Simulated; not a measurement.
## One crystal, many levels of theory: SrCl2 (fluorite (111) film, 2 layers)

What gap does each level of theory give for SrCl2 (fluorite (111) film, 2 layers), and in what time?

Method: density functionals, hybrids and G0W0, plane waves, PAW.

### Step 1. Set-up

The cell holds 6 atoms: 4 Cl and 2 Sr. Its edges and angles: a = 4.933 Å, b = 4.933 Å, c = 34.600 Å, α = 90.0°, β = 90.0°, γ = 120.0°. It derives from SrCl2. Vacuum lies along c.

The structure was relaxed with LDA (ions only). The runs that relaxed it are not among those shown. The default PAW set here is soft_2. Its files were made with PBE. The Coulomb interaction is cut off across the vacuum.

### Step 2. LDA on the 6×6×1 mesh

Levels along a band path and on the mesh show where this functional puts the band edges.

This step: DFT, LDA, plane waves, PAW.

Contents of input.yaml:

```yaml
crystal:
  lattice:
    - [4.9332718803, 0.0, 0.0]
    - [-2.4666359402, 4.2723387721, 0.0]
    - [0.0, 0.0, 34.6]
  atoms:
    - { symbol: Cl, position: [0.6666666667, 0.3333333333, 0.5283983779] }
    - { symbol: Sr, position: [0.0, 0.0, 0.5542290887] }
    - { symbol: Cl, position: [0.3333333333, 0.6666666667, 0.5823571795] }
    - { symbol: Cl, position: [0.3333333333, 0.6666666667, 0.4176428205] }
    - { symbol: Sr, position: [0.6666666667, 0.3333333333, 0.4457709113] }
    - { symbol: Cl, position: [0.0, 0.0, 0.4716016221] }
  periodic: [true, true, false]
kpoints:
  mp_grid: { grid: [6, 6, 1] }
  band_path:
    path:
      - [0, 0, 0]
      - [0.5, 0, 0]
      - [0.3333333333333, 0.3333333333333, 0]
      - [0, 0, 0]
    npoints: 10
hamiltonian:
  xc: lda
scf:
  occupations: { method: fermi_dirac, width: 0.02 }
  n_extra_bands: 6
output:
  eigenvalues: true
  forces: true
  stress: true
  write_density: true
  write_potential: true
  elf: true
  volumetric_format: npy
```

Started as:

```
$ dft run input.yaml --threads 4 --pin off --max-ram 17510MiB --backend cpu --events-out ev --progress --plain --runs-dir out
```

Numbers of over 12 decimals in the logs are rounded to 6 here.

The program printed:

```text
scf.n_extra_bands = 6 over 24 filled bands (N_el = 48.0): the run solves 30 bands
Engine: dft, aarch64-unknown-linux-gnu
Pseudopotentials: kind: paw
Pseudopotential: Cl, paw, valence charge 7, recommended cutoff 420 eV (normal), Cl.paw
Pseudopotential: Sr, paw, valence charge 10, recommended cutoff 420 eV (normal), Sr.paw
Functional definition: SPW92
  exchange = slater_x
  correlation = pw_c
Crystal: 6 atoms, lattice volume = 729.251 Å³
Basis set: ecut = 420 eV, 14269 PW (Γ)
Bands: 30, of which v1, the nominal top of the filled ones, is band 24 counted from 1 (23 counted from 0)
Symmetry: 12 space group operations
Space group: P-3m1 (ITA 164), of the structure as read, at distance tolerance 9.0e-5 Å
k-points: 7 of 36
Non-local potential: Cl, projectors of the file, l = 0: 2, l = 1: 2, l = 2: 2
Non-local potential: Sr, projectors of the file, l = 0: 3, l = 1: 2, l = 2: 2
PAW form: soft (Blöchl's): semilocal exchange-correlation on the pseudo side does not see the compensation charge
PAW frozen core: Cl, regenerated for the run's functional, and the local potential with it (the file was generated under x = pbe(κ = 0.804, μ = 0.219515), c = pbe(β = 0.066725))
PAW frozen core: Sr, regenerated for the run's functional, and the local potential with it (the file was generated under x = pbe(κ = 0.804, μ = 0.219515), c = pbe(β = 0.066725))
PAW one-centre angular grid: Cl, 110 points (default); XC on 64 Gauss nodes
PAW one-centre angular grid: Sr, 110 points (default); XC on 64 Gauss nodes
Initial density: superposition of atomic densities (neutral atoms: chi_scale 0, normalization atom), corrected by the library's trained network
Initial wavefunctions: pseudopotential atomic-orbital guess
Functional: x = slater, c = lda
SCF iter   1: F=—  HF=-11079.315218 eV  |F-HF|=—  |Δ(HF+E_count)|=         —  Δρ=2.89e-3  dr2=6.09e-2  ethr=1.77e-3  ⟨swp⟩=20.3  Hψ=2177  notcnv=0
preconditioner: auto → Resta (q_TF=auto, 1.734 Å⁻¹)  ε∞=1.5  [insulator: Δε(μ)=4.903 eV  Ē_g=13.189 eV  σ=0.020 eV  W_gap=1.00  n_scr=84 (ndim 8)  ℏωp=9.1 eV  f_vac=0.747  D(μ)=0.00/eV (n_scr^D=0)  ε∞_Penn≈1.5  vacuum switching on, ρ_ref=1.3e-2 e/Å³]
SCF iter   2: F=—  HF=-11079.301641 eV  |F-HF|=—  |Δ(HF+E_count)|=   1.36e-2  Δρ=1.31e-3  dr2=6.75e-3  ethr=1.27e-4  ⟨swp⟩=4.3  Hψ=521  notcnv=0  defer=9
SCF iter   3: F=—  HF=-11079.300408 eV  |F-HF|=—  |Δ(HF+E_count)|=   1.23e-3  Δρ=3.64e-4  dr2=6.50e-4  ethr=1.41e-5  ⟨swp⟩=2.4  Hψ=370  notcnv=0  defer=9
SCF iter   4: F=—  HF=-11079.300384 eV  |F-HF|=—  |Δ(HF+E_count)|=   2.40e-5  Δρ=3.97e-5  dr2=1.30e-5  ethr=1.36e-6  ⟨swp⟩=2.7  Hψ=441  notcnv=0  defer=9
SCF iter   5: F=—  HF=-11079.300334 eV  |F-HF|=—  |Δ(HF+E_count)|=   5.00e-5  Δρ=1.32e-5  dr2=1.04e-6  ethr=2.71e-8  ⟨swp⟩=2.9  Hψ=419  notcnv=0  defer=9
SCF iter   6: F=—  HF=-11079.300334 eV  |F-HF|=—  |Δ(HF+E_count)|=   1.07e-7  Δρ=3.43e-6  dr2=1.18e-7  ethr=2.08e-10  ⟨swp⟩=27.0  Hψ=2696  notcnv=0
SCF iter   7: F=-11079.300334 eV  HF=-11079.300334 eV  |F-HF|=1.74e-8  |Δ(HF+E_count)|=   1.66e-8  Δρ=1.38e-6  dr2=2.31e-8  ethr=2.08e-10  ⟨swp⟩=13.0  Hψ=1856  notcnv=0
SCF 1 converged in 7 iterations: F = -11079.300334 eV  dr2 = 2.31e-8
[...]
NSCF: frozen V_eff on 31 k-points
WARN: The output density's exchange-correlation potential varies sharply where the density is thin. Do not read a vacuum level from v_tot or v_xc, or from such a field of the output density. On a cell that repeats whose density bears no net charge and no dipole along the vacuum's axis use v_es (v_loc + v_h of the components); under efield.dipole_correction with no amplitude use v_es + v_field, which holds any externa [...]
SCF converged after 7 iterations
Free energy (F): -11079.300334 eV
Harris-Foulkes:  -11079.300334 eV  (|F-HF|=1.74e-8)
Internal energy: -11079.300334 eV  (E = F + TS)
E sigma→0 (E₀):  -11079.300334 eV
Fermi energy:    -4.664716 eV
--- Per-component energies (eV) ---
  E_band       = -779.536599
  E_kinetic    = 1134.260894
  E_local      = -64095.069064  (includes V_loc(G=0)·N_el)
  E_nonlocal   = 532.613238
  E_hartree    = 31269.052172
  E_xc         = -766.990710
  E_vxc        = -809.689894  (∫ρ·V_xc dr)
  E_paw        = -7695.270840  (= ΣΔE_a)
  E_vpaw       = -79.766613  (= ΣTr[D̂ρ^β])
  E_aug_tail   = 0.000394  (compensation charges beyond the density's cutoff)
  E_ewald      = 28540.753344
  E_core_change = 1.350238  (= ΣΔE_core)
  E_smearing   = -0.000000  (= −TS)
  E_closure    = 0.000000  (closes the sum)
  Σ components = -11079.300334   (vs F -11079.300334, Δ=0.00e0)
--- Forces (eV/Å), atoms counted from 1 ---
  atom   1  Cl     0.00000000     0.00000000    -0.00113634
  atom   2  Sr     0.00000000     0.00000000    -0.00091592
  atom   3  Cl    -0.00000000    -0.00000000    -0.00050450
  atom   4  Cl     0.00000000     0.00000000     0.00050450
  atom   5  Sr    -0.00000000    -0.00000000     0.00091592
  atom   6  Cl     0.00000000    -0.00000000     0.00113634
  max |Σ_I F_I| component: 2.89e-18 eV/Å
--- 2D stress c σ (N/m, compression-positive) ---
       -2.978118       0.000000       0.000000
        0.000000      -2.978118       0.000000
        0.000000       0.000000       0.000000
  P = ½ c Tr σ = -2.9781 N/m
--- Band table (eV; the first three rows and the last of 7) ---
  k-point 0: bands = [... 20 lower, -7.7114, -7.6012, -7.4450, -7.4450, -2.1770, -1.4734 (-1.4734°), -1.1147, -1.1147, ... 2 higher]
  k-point 1: bands = [... 20 lower, -7.6400, -7.5141, -7.4621, -7.4111, -1.7791, -1.3330 (-1.3330°), -0.9720 (-0.9720°), -0.9648 (-0.9648°), ... 2 higher]
  k-point 2: bands = [... 20 lower, -7.5605, -7.5429, -7.4554, -7.2400, -1.4430, -1.0492 (-1.0492°), -0.8418 (-0.8418°), -0.7675 (-0.7675°), ... 2 higher]
  k-point 6: bands = [... 20 lower, -7.5036, -7.4627, -7.4627, -7.2301, -1.2475, -0.8576, -0.8576, -0.3939, ... 2 higher]
  ° read free of the cell's end (the report's vacuum.weakly_bound_levels)
```

It took 10 s on 4 threads of Arm Neoverse V1, shared host; peak memory 0.96 GiB; 39 s of CPU time.

In the SCF lines HF is the Harris–Foulkes energy and dr2 the Hartree energy of the density residual, in eV; the loop may stop once dr2 is under the threshold and the program's other checks hold. Hψ counts applications of the Hamiltonian.

This step gave:

```yaml
filled_bands: 24
gap: 5.010 eV
valence_top_at: M
conduction_bottom_at: Γ
least_direct_gap: 5.268 eV
cell_height: 34.6 Å
thickness_between_outer_atoms: 5.699 Å
ionisation_potential_top_face: 7.187 eV
electron_affinity_top_face: 2.177 eV
```

Over mesh and path the gap is 5.010 eV, from k = (0.500, 0.000, 0.000) to k = Γ. The least direct gap found is 5.268 eV, at k = Γ. The program's warnings for this run: xc potential rough in thin density.

### Step 3. LDA+SOC on the 6×6×1 mesh

This run has two-component orbitals with spin-orbit coupling.

This step: DFT, LDA with spin-orbit coupling, plane waves, PAW.

input.yaml, the sections that differ from step 2:

```yaml
kpoints:
  mp_grid: { grid: [6, 6, 1] }
  band_path:
    path: [[0.0, 0.0, 0.0], [0.5, 0.0, 0.0], [0.3333333333, 0.3333333333, 0.0]]
    npoints: 1
scf:
  occupations: { method: fixed }
  n_extra_bands: 12
magnetization:
  noncollinear: true
  spin_orbit: true
output:
  eigenvalues: true
  forces: true
  stress: true
# crystal, hamiltonian: as in step 2
```

The program printed:

```text
[...]
non-collinear run that drives no moment, with spin-orbit: no starting moment large enough to seed its density (crystal.atoms[].spin), no starting occupations that ask for one, no magnetisation constraint and no magnetic field, so the semilocal B_xc is pinned to zero
Crystal: 6 atoms, lattice volume = 729.251 Å³
Basis set: ecut = 420 eV, 14269 PW (Γ)
Bands: 60, of which v1, the nominal top of the filled ones, is band 48 counted from 1 (47 counted from 0)
Symmetry: 12 space group operations + 12 with time reversal
[...]
k-points: 7 of 36
Projection manifold: j_resolved (fully-relativistic pseudo-atomic orbitals)
[...]
atom   5  Sr    -0.00000000    -0.00000000     0.00089970
  atom   6  Cl    -0.00000000    -0.00000000     0.00108103
  max |Σ_I F_I| component: 4.05e-18 eV/Å
--- 2D stress c σ (N/m, compression-positive) ---
       -2.978802       0.000000       0.000000
       -0.000000      -2.978802      -0.000000
        0.000000       0.000000       0.000000
  P = ½ c Tr σ = -2.9788 N/m
--- Band table (eV; the first three rows and the last of 7) ---
  k-point 0: bands = [... 44 lower, -7.4717, -7.4717, -7.3946, -7.3946, -2.1766, -2.1766, -1.4734 (-1.4734°), -1.4734 (-1.4734°), ... 8 higher]
  k-point 1: bands = [... 44 lower, -7.4462, -7.4462, -7.3991, -7.3991, -1.7789, -1.7789, -1.3329 (-1.3329°), -1.3329 (-1.3329°), ... 8 higher]
  k-point 2: bands = [... 44 lower, -7.4448, -7.4448, -7.2370, -7.2370, -1.4425, -1.4425, -1.0501 (-1.0501°), -1.0501 (-1.0501°), ... 8 higher]
  k-point 6: bands = [... 44 lower, -7.4557, -7.4557, -7.2272, -7.2272, -1.2473, -1.2473, -0.8638, -0.8638, ... 8 higher]
  ° read free of the cell's end (the report's vacuum.weakly_bound_levels)
[key lines of the parts left out:]
SCF converged after 8 iterations
Magnetization: |M| = 0.0000 μB,  M = (+0.0000, +0.0000, +0.0000) μB
Free energy (F): -11080.513600 eV
Fermi energy:    -7.184742 eV
```

Run time: 40 s. Hardware: 4 threads; peak memory 2.4 GiB.

Numbers from this step:

```
gap                             : 5.008 eV
valence top at                  : M
conduction bottom at            : Γ
least direct gap                : 5.218 eV
cell height                     : 34.6 Å
thickness between outer atoms   : 5.699 Å
ionisation potential (top face) : 7.185 eV
electron affinity (top face)    : 2.177 eV
```

Over mesh and listed points the gap is 5.008 eV, from k = (0.500, 0.000, 0.000) to k = Γ. The least direct gap found is 5.218 eV, at k = Γ. LDA+SOC against LDA: 5.008 − 5.010 = −0.002 eV, with the same mesh, set of files (read in its fully relativistic form for the spin-orbit run) and cutoff, and both edges at the same k points. The spin-orbit run sees mesh and listed points alone, so its gap is an upper bound: the coupling can move an edge off these points, and the change over the zone, its sign included where it is small, is not known.

### Step 4. HSE06 on the 3×3×1 mesh

HSE06 mixes in a quarter of exact exchange at short range.

This step: DFT, HSE06, plane waves, PAW.

Edit input.yaml of step 3 so:

```diff
@@ -14,3 +14,3 @@
 kpoints:
-  mp_grid: { grid: [6, 6, 1] }
+  mp_grid: { grid: [3, 3, 1] }
   band_path:
@@ -19,12 +19,11 @@
 hamiltonian:
-  xc: lda
+  xc: hse06
 scf:
   occupations: { method: fixed }
-  n_extra_bands: 12
-magnetization:
-  noncollinear: true
-  spin_orbit: true
+  n_extra_bands: 6
 output:
   eigenvalues: true
-  forces: true
-  stress: true
+  write_density: true
+  write_potential: true
+  elf: true
+  volumetric_format: npy
```

The program printed:

```text
[...]
davidson cushion auto → on  (no smearing: the cushion is to keep the highest requested band from converging to the state above it; pin scf.eigensolver.cushion to override)
Crystal: 6 atoms, lattice volume = 729.251 Å³
Basis set: ecut = 420 eV, 14269 PW (Γ)
Bands: 30, of which v1, the nominal top of the filled ones, is band 24 counted from 1 (23 counted from 0)
[... 1 set-up line as in the run before ...]
[...]
k-points: 3 of 9
[...]
Internal energy: -11429.292574 eV  (E = F + TS)
E sigma→0 (E₀):  -11429.292574 eV
Fermi energy:    -7.931153 eV
[...]
--- Band table (eV) ---
  k-point 0: bands = [... 20 lower, -8.4326, -8.3161, -8.1548, -8.1548, -1.4088, -0.9359, -0.1115, -0.1115, ... 2 higher]
  k-point 1: bands = [... 20 lower, -8.2763, -8.2449, -8.1651, -7.9477, -0.5197, -0.3101, -0.1862, 0.1492, ... 2 higher]
  k-point 2: bands = [... 20 lower, -8.2269, -8.1566, -8.1566, -7.9312, -0.2713, 0.0490, 0.0490, 0.4482, ... 2 higher]
  the weakly bound empty levels are not read free of the cell's end (exact_exchange)
[key lines of the parts left out:]
Free energy (F): -11429.292574 eV
```

Run time: 92 s. Hardware: 4 threads; peak memory 1.4 GiB; 5.6 min of CPU time.

Numbers from this step:

```
gap                             : 6.477 eV
valence top at                  : M
conduction bottom at            : Γ
least direct gap                : 6.746 eV
ionisation potential (top face) : 7.886 eV
electron affinity (top face)    : 1.409 eV
exact-exchange fraction         : 0.25
```

Over mesh and listed points the gap is 6.477 eV, from k = (0.500, 0.000, 0.000) to k = Γ. The least direct gap found is 6.746 eV, at k = Γ. On the 3×3×1 mesh alone the same run gives 6.522 eV, so that mesh misses an edge of HSE06: 6.522 − 6.477 = +0.045 eV. HSE06 against LDA: 6.477 − 5.010 = +1.467 eV. The runs also differ in mesh (6×6×1 and 3×3×1), so how much of this comes from the functional alone is not known. The program's warnings for this run: xc potential rough in thin density.

### Step 5. G0W0@LDA, 3×3×1 mesh, 867 empty bands, screening to 65 eV

G0W0 replaces the xc potential by a self-energy built once from the orbitals of the start. Levels are corrected in the window of bands that the input names, at points of the mesh.

This step: G0W0 on LDA, plane waves, PAW.

Edit input.yaml of step 4 so:

```diff
@@ -15,15 +15,12 @@
   mp_grid: { grid: [3, 3, 1] }
-  band_path:
-    path: [[0.0, 0.0, 0.0], [0.5, 0.0, 0.0], [0.3333333333, 0.3333333333, 0.0]]
-    npoints: 1
 hamiltonian:
-  xc: hse06
+  xc: lda
 scf:
   occupations: { method: fixed }
-  n_extra_bands: 6
-output:
-  eigenvalues: true
-  write_density: true
-  write_potential: true
-  elf: true
-  volumetric_format: npy
+  convergence: { dr2_threshold: 1.0e-10 }
+gw:
+  n_empty_bands: 867
+  ecut_chi: 65.0
+  qp_bands: [v2, c2]
+  qp_kpoints: band_edges
+  screening: { model: contour_deformation }
```

The program printed:

```text
[...]
Crystal: 6 atoms, lattice volume = 729.251 Å³
Basis set: ecut = 420 eV, 14269 PW (Γ)
Bands: 30, of which v1, the nominal top of the filled ones, is band 24 counted from 1 (23 counted from 0)
[... 1 set-up line as in the run before ...]
[...]
k-points: 3 of 9
[...]
1    25     -1.4420    -5.1886    -3.2233   -10.1400  0.8537     0.3160     0.2860  root
     1    26     -1.0483    -4.1372    -2.7165    -8.3606  0.8678     0.4810     0.4585  root
     2    23     -7.4613   -20.6235     2.4767   -16.5746  0.8039    -9.0638    -9.0334  root
     2    24     -7.2289   -20.7042     2.5187   -16.5910  0.8017    -8.8561    -8.8234  root
     2    25     -1.2465    -5.6385    -3.3058   -10.6768  0.8483     0.5167     0.4860  root
     2    26     -0.8567    -5.0678    -3.2302   -10.0774  0.8536     0.9575     0.9227  root
[key lines of the parts left out:]
SCF converged after 10 iterations
Free energy (F): -11079.299033 eV
Fermi energy:    -7.228875 eV
```

Wall time 4 min (4 threads); peak memory 6.6 GiB.

Numbers from this step:

```
bands summed                                    : 891
plane waves in the screening matrix             : 879
G0W0 gap over the corrected points              : 7.915 eV
k of the valence top                            : 0.3333, 0.3333, 0
k of the conduction bottom                      : 0, 0, 0
starting gap on the mesh                        : 5.053 eV
Z at the valence top                            : 0.8017
Z at the conduction bottom                      : 0.8756
least direct G0W0 gap over the corrected points : 8.127 eV
```

Over all 3 irreducible mesh points the G0W0 gap is 7.915 eV, from k = (0.333, 0.333, 0.000) to k = Γ. The LDA gap of this run on the mesh is 5.053 eV. The two states that bound the G0W0 gap lie that far apart at the start, so the correction of the gap is 7.915 − 5.053 = +2.862 eV.

### Step 6. The ladder

Each gap is the least one over the points named; times are wall times on shared hosts, not benchmarks. A G0W0 time includes the run's own self-consistent start. Runs with listed points see these and the mesh alone, so an edge that moves elsewhere is missed. Rows marked * are further runs, not shown as steps, whose inputs differ from the G0W0 step on the same start in the columns given; solver thresholds can differ too.

```csv
level,mesh,"files, cutoff","bands summed, screening",points,gap (eV),valence top,conduction bottom,least direct gap (eV),time
LDA,6×6×1,"soft_2 PAW, 420 eV",-,mesh and path,5.010,"(0.500, 0.000, 0.000)",Γ,5.268,10 s
LDA+SOC,6×6×1,"soft_2 PAW, 420 eV",-,mesh and listed points,5.008,"(0.500, 0.000, 0.000)",Γ,5.218,40 s
HSE06,3×3×1,"soft_2 PAW, 420 eV",-,mesh and listed points,6.477,"(0.500, 0.000, 0.000)",Γ,6.746,92 s
G0W0@LDA*,3×3×1,"soft_2 PAW, 420 eV","381, 36 eV",all 3 irreducible mesh points,7.762,"(0.333, 0.333, 0.000)",Γ,7.968,55 s
G0W0@LDA,3×3×1,"soft_2 PAW, 420 eV","891, 65 eV",all 3 irreducible mesh points,7.915,"(0.333, 0.333, 0.000)",Γ,8.127,4 min
```

### Step 7. Results

```json
{
  "LDA, over mesh and path": "5.010 eV",
  "LDA+SOC, over mesh and listed points": "5.008 eV",
  "HSE06, over mesh and listed points": "6.477 eV",
  "G0W0@LDA (891 bands, 3×3×1), over all 3 irreducible mesh points": "7.915 eV",
  "known limits": "finite bands, screening cutoff and k mesh; no spin-orbit coupling in G0W0; screening cutoff under 40 eV in some runs"
}
```

What this shows: The rows run from 5.008 eV (LDA+SOC) to 7.915 eV (G0W0@LDA (891 bands, 3×3×1)). They differ in mesh, bands and screening cutoff of G0W0 and the points over which the gap was sought as well as in level, so only pairs that share these are like for like. LDA+SOC against LDA: 5.008 − 5.010 = −0.002 eV, with the same mesh, set of files (read in its fully relativistic form for the spin-orbit run) and cutoff, and both edges at the same k points. The spin-orbit run sees mesh and listed points alone, so its gap is an upper bound: the coupling can move an edge off these points, and the change over the zone, its sign included where it is small, is not known. G0W0@LDA (891 bands, 3×3×1) moves the gap of its own start on the mesh by 7.915 − 5.053 = +2.862 eV, between the same two levels. Over mesh and path, LDA puts the valence top at k = (0.500, 0.000, 0.000), where no G0W0 correction was computed. The G0W0 gap over the whole zone is therefore not known from this run; at its settings it can only be equal to or under the 7.915 eV found, and no correction is carried over from another point. For the start itself the gap is 5.010 eV over mesh and path and 5.053 eV on the mesh of the G0W0 run, in runs that differ in mesh (6×6×1 and 3×3×1). What spin-orbit coupling does to the G0W0 levels was not computed, so no sum with the G0W0 gap is formed. For G0W0@LDA: from 381 bands and 36 eV to 891 bands and 65 eV the gap moves by 7.915 − 7.762 = +0.153 eV; bands and screening cutoff rise together, so their parts are not told apart. Two runs can't test a law of convergence, so the limit is not known. The G0W0 runs are scalar-relativistic. No pair of G0W0 runs that differ in the mesh alone is shown (3×3×1 is a supercell whose nearest images lie 15 Å apart), so the error from the mesh is not known here. G0W0 is shown with one set of atomic data (soft_2 PAW), so the error from the files is not known here. A screening cutoff under 40 eV is crude: G0W0@LDA with 381 bands at 36 eV.

[Paths, hosts, dates, memory and timing lines, banners, echoed tables and standing remarks are left out of the program output.]

[Logs are printed without paths, hosts, clocks, repeated set-up lines and the standing remarks that a program may print on its own settings, such as how far it seeks lower states.]

[Runs of the session that timed out or met a known fault of the program may be left out.]

[Cells called generated may have been cut or substituted from an entry of the Crystallography Open Database or the Materials Project.]

[Hosts, paths, dates, database ids (printed as entryN), source tags and the programs' standing remarks are cut or masked in the printed files.]
